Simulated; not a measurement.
# Screened interactions in ReCl2 (1T sheet), part 2 of 3

Aim: U, U′ and J for the Re t2g shell of ReCl2 (1T sheet).

Non-magnetic LDA, then constrained RPA, plane waves, PAW.

So far. Step 3 (Constrained RPA: Re t2g, bands v3 to v1, 6×6×1 mesh …): On the Re t2g shell, screening brings the on-site interaction from 10.7 eV down to U = 3.03 eV.

**4. Constrained RPA: Re d, bands v3 to c2, 6×6×1 mesh, medium accuracy**

Level of this step: constrained RPA on LDA, plane waves, PAW.

File input.yaml:

```yaml
crystal:
  lattice:
    - [2.54202218, -2.54202218, 0.0]
    - [-2.54202218, 0.0, -2.54202218]
    - [17.38503569, 17.38503569, -17.38503569]
  atoms:
    - { symbol: Re, position: [0.0, 0.0, 0.3180797022] }
    - { symbol: Cl, position: [0.3333333333, 0.6666666667, 0.3563615235] }
    - { symbol: Cl, position: [0.6666666667, 0.3333333333, 0.2797978809] }
  periodic: [true, true, false]
kpoints:
  mp_grid: { grid: [6, 6, 1] }
hamiltonian:
  xc: lda
scf:
  occupations: { method: gaussian, width: 0.08 }
  n_extra_bands: 19
  max_iter: 150
  lower_state_search: "off"
output:
  crpa:
    kmesh: [6, 6, 1]
    target_bands: [v3, c2]
    projections: [{ species: Re, l: d, shell: 5 }]
  local_orbitals:
    kmesh: [12, 12, 1]
    orbitals: [{ species: Re, l: d, shell: 5 }]
    window: { bands: [v3, c2] }
    seedname: lo
```

On the command line:

```bash
$ dft run input.yaml --threads 8 --pin off --max-ram 14745MiB --backend cpu --events-out ev --progress --plain --runs-dir out
```

Numbers of over 12 decimals in the logs are rounded to 6 here.

The log of the run:

```text
[...]
Crystal: 3 atoms, lattice volume = 337.020 Å³
Basis set: ecut = 420 eV, 6497 PW (Γ)
Bands: 34, of which v1, the nominal top of the filled ones, is band 15 counted from 1 (14 counted from 0)
Symmetry: 12 space group operations
[...]
k-points: 7 of 36
[...]
SCF iter   1: F=—  HF=-12695.006517 eV  |F-HF|=—  |Δ(HF+E_count)|=         —  Δρ=1.00e-2  dr2=2.61e-1  ethr=1.77e-3  ⟨swp⟩=11.6  Hψ=1904  notcnv=0  defer=51
[...]
SCF iter   9: F=-12694.932471 eV  HF=-12694.932471 eV  |F-HF|=3.29e-8  |Δ(HF+E_count)|=   8.07e-8  Δρ=3.72e-6  dr2=5.79e-8  ethr=3.45e-10  ⟨swp⟩=29.3  Hψ=2147  notcnv=0
SCF 1 converged in 9 iterations: F = -12694.932471 eV  dr2 = 5.79e-8
[...]
cRPA screening: q 1/36
cRPA screening: q 2/36
cRPA screening: q 8/36 (q-point 3)
cRPA screening: q 14/36 (q-point 4)
cRPA screening: q 17/36 (q-point 8)
cRPA screening: q 23/36 (q-point 9)
cRPA screening: q 35/36 (q-point 15)
SCF converged after 9 iterations
Free energy (F): -12694.932471 eV
[...]
Internal energy: -12694.913964 eV  (E = F + TS)
E sigma→0 (E₀):  -12694.923217 eV
Entropy (-TS):   -0.018508 eV (-6.169 meV/atom)
Fermi energy:    -4.236413 eV
[...]
--- Band table (eV; the first three rows and the last of 7) ---
  k-point 0: bands = [... 11 lower, -8.8483, -5.6818, -5.6818, -4.4835, -1.6168, -1.6168, -1.4273, -0.5710, ... 15 higher]
  k-point 1: bands = [... 11 lower, -8.6930, -5.5499, -5.0780, -4.1660, -2.5781, -1.8952, -0.7246, -0.0096, ... 15 higher]
  k-point 2: bands = [... 11 lower, -8.9014, -5.6288, -4.4142, -4.2138, -2.3537, -1.8911, -0.0958, 0.8919, ... 15 higher]
  k-point 6: bands = [... 11 lower, -9.8826, -5.3542, -4.2187, -4.2187, -2.0585, -2.0585, 1.4631, 2.3039, ... 15 higher]
  the weakly bound empty levels are not read free of the cell's end (no_gap_told)
[...]
χ-basis size per q: N_G = 1197..1254
[...]
Site 0, 5D, 5 of 5 d orbitals (Wannier functions 1, 2, 3, 4, 5; wannier90's mr 1, 2, 3, 4, 5):
      screened: U = 3.7870 eV, U' = 3.2191 eV, J = 0.2504 eV
      screened d-shell averages: U_bar = F0 = 3.3327 eV, J_bar = 0.3640 eV
      screened, to within: U = 1.2e-2 eV, U' = 1.2e-2 eV, J = 4.7e-4 eV
      screened d-shell averages, to within: U_bar = 1.1e-2 eV, J_bar = 6.9e-4 eV
      bare: V = 10.4271 eV, V' = 9.6060 eV, J = 0.3503 eV
      bare d-shell averages: V_bar = F0 = 9.7702 eV, J_bar = 0.5145 eV
[...]
```

Wall time 89 s (8 threads of Arm Neoverse V2, shared host); peak memory 2.8 GiB.

This step gave:

* U: 3.787 eV
* U prime (inter-orbital): 3.219 eV
* J: 0.2504 eV
* bare V: 10.43 eV
* bare J: 0.3503 eV
* stated bound on U: 0.01187 eV
* U over bare V: 0.3632
* electrons in the window: 5.000
* head of the constrained inverse dielectric matrix: 0.7131
* least eigenvalue of the projection's overlap: 0.5389
* target functions: 5
* bands in the sums: 34
* r.m.s. miss of the model bands: 0.001956 eV
* width of the target bands: 4.254 eV
* weight of the projected orbitals in the window: 0.7543

On the Re d shell, screening brings the on-site interaction from 10.4 eV down to U = 3.79 eV.

Kanamori averages over each shell's functions. Crpa shells, by row:

```csv
site,element,shell,orbitals,U (eV),U' (eV),J (eV),bare V (eV),bare V' (eV),bare J (eV),bound on U (eV)
1,Re,5D,5,3.787,3.219,0.2504,10.43,9.606,0.3503,0.01187
```

Density-density elements U_iijj, eV. U matrix, by row:

```csv
orbital,Re1 dz2,Re1 dxz,Re1 dyz,Re1 dx2-y2,Re1 dxy
Re1 dz2,3.498,3.272,3.272,2.926,3.076
Re1 dxz,3.272,3.98,3.342,3.141,3.342
Re1 dyz,3.272,3.342,3.98,3.141,3.342
Re1 dx2-y2,2.926,3.141,3.141,3.498,3.337
Re1 dxy,3.076,3.342,3.342,3.337,3.98
```

Exchange elements U_ijji, eV. J matrix, by row:

```csv
orbital,Re1 dz2,Re1 dxz,Re1 dyz,Re1 dx2-y2,Re1 dxy
Re1 dz2,-,0.198,0.198,0.286,0.273
Re1 dxz,0.198,-,0.293,0.248,0.293
Re1 dyz,0.198,0.293,-,0.248,0.293
Re1 dx2-y2,0.286,0.248,0.248,-,0.173
Re1 dxy,0.273,0.293,0.293,0.173,-
```

Projected local orbitals of the target window. Electronic bands along the path, in eV, zero at the Fermi level; # counts the bands kept:

```csv
point,#1,#2,#3,#4,#5
Γ,-1.45,-1.45,-0.25,2.62,2.62
halfway,-1.34,-0.42,0.16,1.53,2.25
M,-1.45,-0.39,-0.09,2.64,2.80
halfway,-1.10,-0.30,-0.08,2.20,2.61
K,-1.12,0.02,0.02,2.18,2.18
halfway,-0.89,-0.62,0.12,1.75,1.81
Γ,-1.45,-1.45,-0.25,2.62,2.62
```

The same for Kohn-Sham, solved directly:

```csv
point,#1,#2,#3,#4,#5
Γ,-1.45,-1.45,-0.25,2.62,2.62
M,-1.45,-0.39,-0.09,2.64,2.80
K,-1.12,0.02,0.02,2.18,2.18
Γ,-1.45,-1.45,-0.25,2.62,2.62
```

The first set of electronic bands as a text plot (rows in eV, shown from -1.5 to 1.8 only):

```
    1.7 |     **    **                            ****   **
    1.6 |       **                                    ***
    1.5 |         **
    1.3 |
    1.2 |
    1.1 |
    0.9 |
    0.8 |
    0.7 |
    0.5 |
    0.4 |
    0.2 |                                             ***
    0.1 |       ******                              **   **
    0.0 |     **      **          *************   **       **
   -0.2 | ****        ************  **       *****           ***
   -0.3 |*          **    **      **           ***              *
   -0.4 |         **        ******                **
   -0.6 |                                           **
   -0.7 |       **
   -0.8 |                                      **********
   -1.0 |     **                             **       ***
   -1.1 |                         ***********            **
   -1.3 |   ******              **                         **
   -1.4 |*****    **************                             ****
         Γ                   M           K                      Γ
```

Onsite levels, by row:

```csv
orbital,level less Fermi level (eV)
Re1 dz2,2
Re1 dxz,-0.4329
Re1 dyz,-0.4329
Re1 dx2-y2,2
Re1 dxy,-0.4329
```

Largest distinct elements between sites. Hoppings, by row:

```csv
from,to,cell,distance (Å),t (eV)
Re1 dz2,Re1 dxy,1 0 0,3.595,0.3637
Re1 dyz,Re1 dx2-y2,1 1 0,3.595,-0.315
Re1 dxz,Re1 dxz,0 1 0,3.595,-0.2147
Re1 dxz,Re1 dz2,0 1 0,3.595,0.1819
Re1 dx2-y2,Re1 dx2-y2,-2 0 0,7.19,0.1644
Re1 dz2,Re1 dz2,-2 -2 0,7.19,0.111
Re1 dz2,Re1 dx2-y2,2 2 0,7.19,0.0924
Re1 dxy,Re1 dxz,1 -1 0,6.227,0.0816
Re1 dxz,Re1 dxy,-1 -1 0,3.595,-0.0795
Re1 dyz,Re1 dyz,0 -1 0,3.595,0.0753
Re1 dz2,Re1 dz2,1 0 0,3.595,-0.0742
Re1 dz2,Re1 dz2,0 -1 0,3.595,-0.0722
```

**5. Constrained RPA: Re t2g + anion p, bands v9 to v1, 6×6×1 mesh, medium accuracy**

input.yaml, the sections that differ from step 4:

```yaml
output:
  crpa:
    kmesh: [6, 6, 1]
    target_bands: [v9, v1]
    projections:
      - { species: Re, l: d, shell: 5, orbitals: [dxz, dyz, dxy] }
      - { species: Cl, l: p, shell: 3 }
  local_orbitals:
    kmesh: [12, 12, 1]
    orbitals:
      - { species: Re, l: d, shell: 5, orbitals: [dxz, dyz, dxy] }
      - { species: Cl, l: p, shell: 3 }
    window: { bands: [v9, v1] }
    seedname: lo
# crystal, kpoints, hamiltonian, scf: as in step 4
```

The log of the run:

```text
[...]
Crystal: 3 atoms, lattice volume = 337.020 Å³
Basis set: ecut = 420 eV, 6497 PW (Γ)
Bands: 34, of which v1, the nominal top of the filled ones, is band 15 counted from 1 (14 counted from 0)
Symmetry: 12 space group operations
[...]
k-points: 7 of 36
[...]
SCF iter   1: F=—  HF=-12695.006517 eV  |F-HF|=—  |Δ(HF+E_count)|=         —  Δρ=1.00e-2  dr2=2.61e-1  ethr=1.77e-3  ⟨swp⟩=11.6  Hψ=1904  notcnv=0  defer=51
[...]
SCF iter   9: F=-12694.932471 eV  HF=-12694.932471 eV  |F-HF|=3.29e-8  |Δ(HF+E_count)|=   8.07e-8  Δρ=3.72e-6  dr2=5.79e-8  ethr=3.45e-10  ⟨swp⟩=29.3  Hψ=2147  notcnv=0
SCF 1 converged in 9 iterations: F = -12694.932471 eV  dr2 = 5.79e-8
[...]
cRPA screening: q 1/36
cRPA screening: q 2/36
cRPA screening: q 6/36 (q-point 3)
cRPA screening: q 10/36 (q-point 4)
cRPA screening: q 12/36 (q-point 8)
cRPA screening: q 14/36 (q-point 9)
cRPA screening: q 18/36 (q-point 10)
cRPA screening: q 22/36 (q-point 11)
cRPA screening: q 26/36 (q-point 12)
cRPA screening: q 28/36 (q-point 15)
cRPA screening: q 30/36 (q-point 16)
cRPA screening: q 34/36 (q-point 17)
cRPA screening: q 36/36 (q-point 22)
SCF converged after 9 iterations
Free energy (F): -12694.932471 eV
[...]
Internal energy: -12694.913964 eV  (E = F + TS)
E sigma→0 (E₀):  -12694.923217 eV
Entropy (-TS):   -0.018508 eV (-6.169 meV/atom)
Fermi energy:    -4.236413 eV
[...]
--- Band table (eV; the first three rows and the last of 7) ---
  k-point 0: bands = [... 11 lower, -8.8483, -5.6818, -5.6818, -4.4835, -1.6168, -1.6168, -1.4273, -0.5710, ... 15 higher]
  k-point 1: bands = [... 11 lower, -8.6930, -5.5499, -5.0780, -4.1660, -2.5781, -1.8952, -0.7246, -0.0096, ... 15 higher]
  k-point 2: bands = [... 11 lower, -8.9014, -5.6288, -4.4142, -4.2138, -2.3537, -1.8911, -0.0958, 0.8919, ... 15 higher]
  k-point 6: bands = [... 11 lower, -9.8826, -5.3542, -4.2187, -4.2187, -2.0585, -2.0585, 1.4631, 2.3039, ... 15 higher]
  the weakly bound empty levels are not read free of the cell's end (no_gap_told)
[...]
χ-basis size per q: N_G = 1197..1254
[...]
Each shell's averages of U are screened by what lies outside the whole window alone: parameters of one model of all the shells.
    Site 0, 5D, 3 of 5 d orbitals (Wannier functions 1, 2, 3; wannier90's mr 2, 3, 5):
      screened: U = 3.4262 eV, U' = 2.7205 eV, J = 0.3211 eV
      screened, to within: U = 6.7e-3 eV, U' = 6.7e-3 eV, J = 6.2e-4 eV
      bare: V = 12.1548 eV, V' = 11.1435 eV, J = 0.4787 eV
    Site 1, 3P, 3 of 3 p orbitals (Wannier functions 4, 5, 6; wannier90's mr 1, 2, 3):
      screened: U = 4.7797 eV, U' = 3.7730 eV, J = 0.4480 eV
      screened, to within: U = 1.1e-2 eV, U' = 1.1e-2 eV, J = 9.0e-4 eV
      bare: V = 13.3678 eV, V' = 11.7394 eV, J = 0.7014 eV
    Site 2, 3P, 3 of 3 p orbitals (Wannier functions 7, 8, 9; wannier90's mr 1, 2, 3):
      screened: U = 4.7797 eV, U' = 3.7730 eV, J = 0.4480 eV
      screened, to within: U = 1.1e-2 eV, U' = 1.1e-2 eV, J = 9.0e-4 eV
      bare: V = 13.3678 eV, V' = 11.7394 eV, J = 0.7014 eV
[...]
```

The job ended after 2.9 min (8 threads; peak memory 2.9 GiB; 22 min of CPU time).

This step gave:

```
U                                                 : 3.426 eV
U prime (inter-orbital)                           : 2.721 eV
J                                                 : 0.3211 eV
bare V                                            : 12.15 eV
bare J                                            : 0.4787 eV
stated bound on U                                 : 0.006689 eV
U over bare V                                     : 0.2819
electrons in the window                           : 17
head of the constrained inverse dielectric matrix : 0.6410
least eigenvalue of the projection's overlap      : 0.5350
target functions                                  : 9
bands in the sums                                 : 30
r.m.s. miss of the model bands                    : 1.05e-4 eV
width of the target bands                         : 8.942 eV
weight of the projected orbitals in the window    : 0.9486
```

On the Re t2g shell, screening brings the on-site interaction from 12.2 eV down to U = 3.43 eV.

Kanamori averages over each shell's functions. Crpa shells, by row:

```csv
site,element,shell,orbitals,U (eV),U' (eV),J (eV),bare V (eV),bare V' (eV),bare J (eV),bound on U (eV)
1,Re,5D,3,3.426,2.721,0.3211,12.15,11.14,0.4787,0.006689
2,Cl,3P,3,4.78,3.773,0.448,13.37,11.74,0.7014,0.01074
3,Cl,3P,3,4.78,3.773,0.448,13.37,11.74,0.7014,0.01074
```

Density-density elements U_iijj, eV. U matrix, by row:

```csv
orbital,Re1 dxz,Re1 dyz,Re1 dxy,Cl2 pz,Cl2 px,Cl2 py,Cl3 pz,Cl3 px,Cl3 py
Re1 dxz,3.426,2.721,2.721,2.183,1.89,1.834,1.675,1.675,1.862
Re1 dyz,2.721,3.426,2.721,2.183,1.834,1.89,1.89,1.834,2.183
Re1 dxy,2.721,2.721,3.426,1.862,1.675,1.675,1.834,1.89,2.183
Cl2 pz,2.183,2.183,1.862,4.78,3.773,3.773,1.661,1.573,1.702
Cl2 px,1.89,1.834,1.675,3.773,4.78,3.773,1.573,1.491,1.573
Cl2 py,1.834,1.89,1.675,3.773,3.773,4.78,1.702,1.573,1.661
Cl3 pz,1.675,1.89,1.834,1.661,1.573,1.702,4.78,3.773,3.773
Cl3 px,1.675,1.834,1.89,1.573,1.491,1.573,3.773,4.78,3.773
Cl3 py,1.862,2.183,2.183,1.702,1.573,1.661,3.773,3.773,4.78
```

Exchange elements U_ijji, eV. J matrix, by row:

```csv
orbital,Re1 dxz,Re1 dyz,Re1 dxy,Cl2 pz,Cl2 px,Cl2 py,Cl3 pz,Cl3 px,Cl3 py
Re1 dxz,-,0.321,0.321,0.129,0.048,0.011,0.004,0.004,0.027
Re1 dyz,0.321,-,0.321,0.129,0.011,0.048,0.048,0.011,0.129
Re1 dxy,0.321,0.321,-,0.027,0.004,0.004,0.011,0.048,0.129
Cl2 pz,0.129,0.129,0.027,-,0.448,0.448,0.007,0.003,0.011
Cl2 px,0.048,0.011,0.004,0.448,-,0.448,0.003,0.001,0.003
Cl2 py,0.011,0.048,0.004,0.448,0.448,-,0.011,0.003,0.007
Cl3 pz,0.004,0.048,0.011,0.007,0.003,0.011,-,0.448,0.448
Cl3 px,0.004,0.011,0.048,0.003,0.001,0.003,0.448,-,0.448
Cl3 py,0.027,0.129,0.129,0.011,0.003,0.007,0.448,0.448,-
```

Projected local orbitals of the target window. The electronic bands at the labelled points (eV, zero at the Fermi level; # counts the bands kept):

```csv
point,#6,#7,#8,#9
Γ,-4.61,-1.45,-1.45,-0.25
halfway,-4.43,-1.34,-0.42,0.16
M,-5.13,-1.45,-0.39,-0.09
halfway,-5.25,-1.10,-0.30,-0.08
K,-5.65,-1.12,0.02,0.02
halfway,-4.44,-0.89,-0.62,0.12
Γ,-4.61,-1.45,-1.45,-0.25
```

The same for Kohn-Sham, solved directly:

```csv
point,#6,#7,#8,#9
Γ,-4.61,-1.45,-1.45,-0.25
M,-5.13,-1.45,-0.39,-0.09
K,-5.65,-1.12,0.02,0.02
Γ,-4.61,-1.45,-1.45,-0.25
```

The first set of electronic bands as a text plot (rows in eV, shown from -8.0 to 0.2 only):

```
    0.0 |   ***********************************   ***********
   -0.3 |***      ****  *************        *******         ****
   -0.7 |       **                                  *****
   -1.0 |     **                  *************************
   -1.4 |*************************                         ******
   -1.7 |
   -2.0 |
   -2.4 |
   -2.7 |
   -3.1 |
   -3.4 |
   -3.7 |
   -4.1 |
   -4.4 |     ********                              *********
   -4.8 |*****        **                       *****       ******
   -5.1 |   ******      ************         **          ****
   -5.4 |     **  ****              *****  **         ***
   -5.8 |             *************************     **   **
   -6.1 |       ************  ****  ****     ************
   -6.5 |                       ****
   -6.8 |             **********   **
   -7.1 |       *******************  *       ************
   -7.5 |*************             ******************************
   -7.8 |***    ******                            **         ****
         Γ                   M           K                      Γ
```

(Continued in part 3 of 3.)

[Paths, hosts, dates, memory and timing lines, banners, echoed tables and standing remarks are left out of the program output.]

[Logs are printed without paths, hosts, clocks, repeated set-up lines and the standing remarks that a program may print on its own settings, such as how far it seeks lower states.]

[Runs of the session that timed out or met a known fault of the program may be left out.]

[Hosts, paths, dates, database ids (printed as entryN), source tags and the programs' standing remarks are cut or masked in the printed files.]
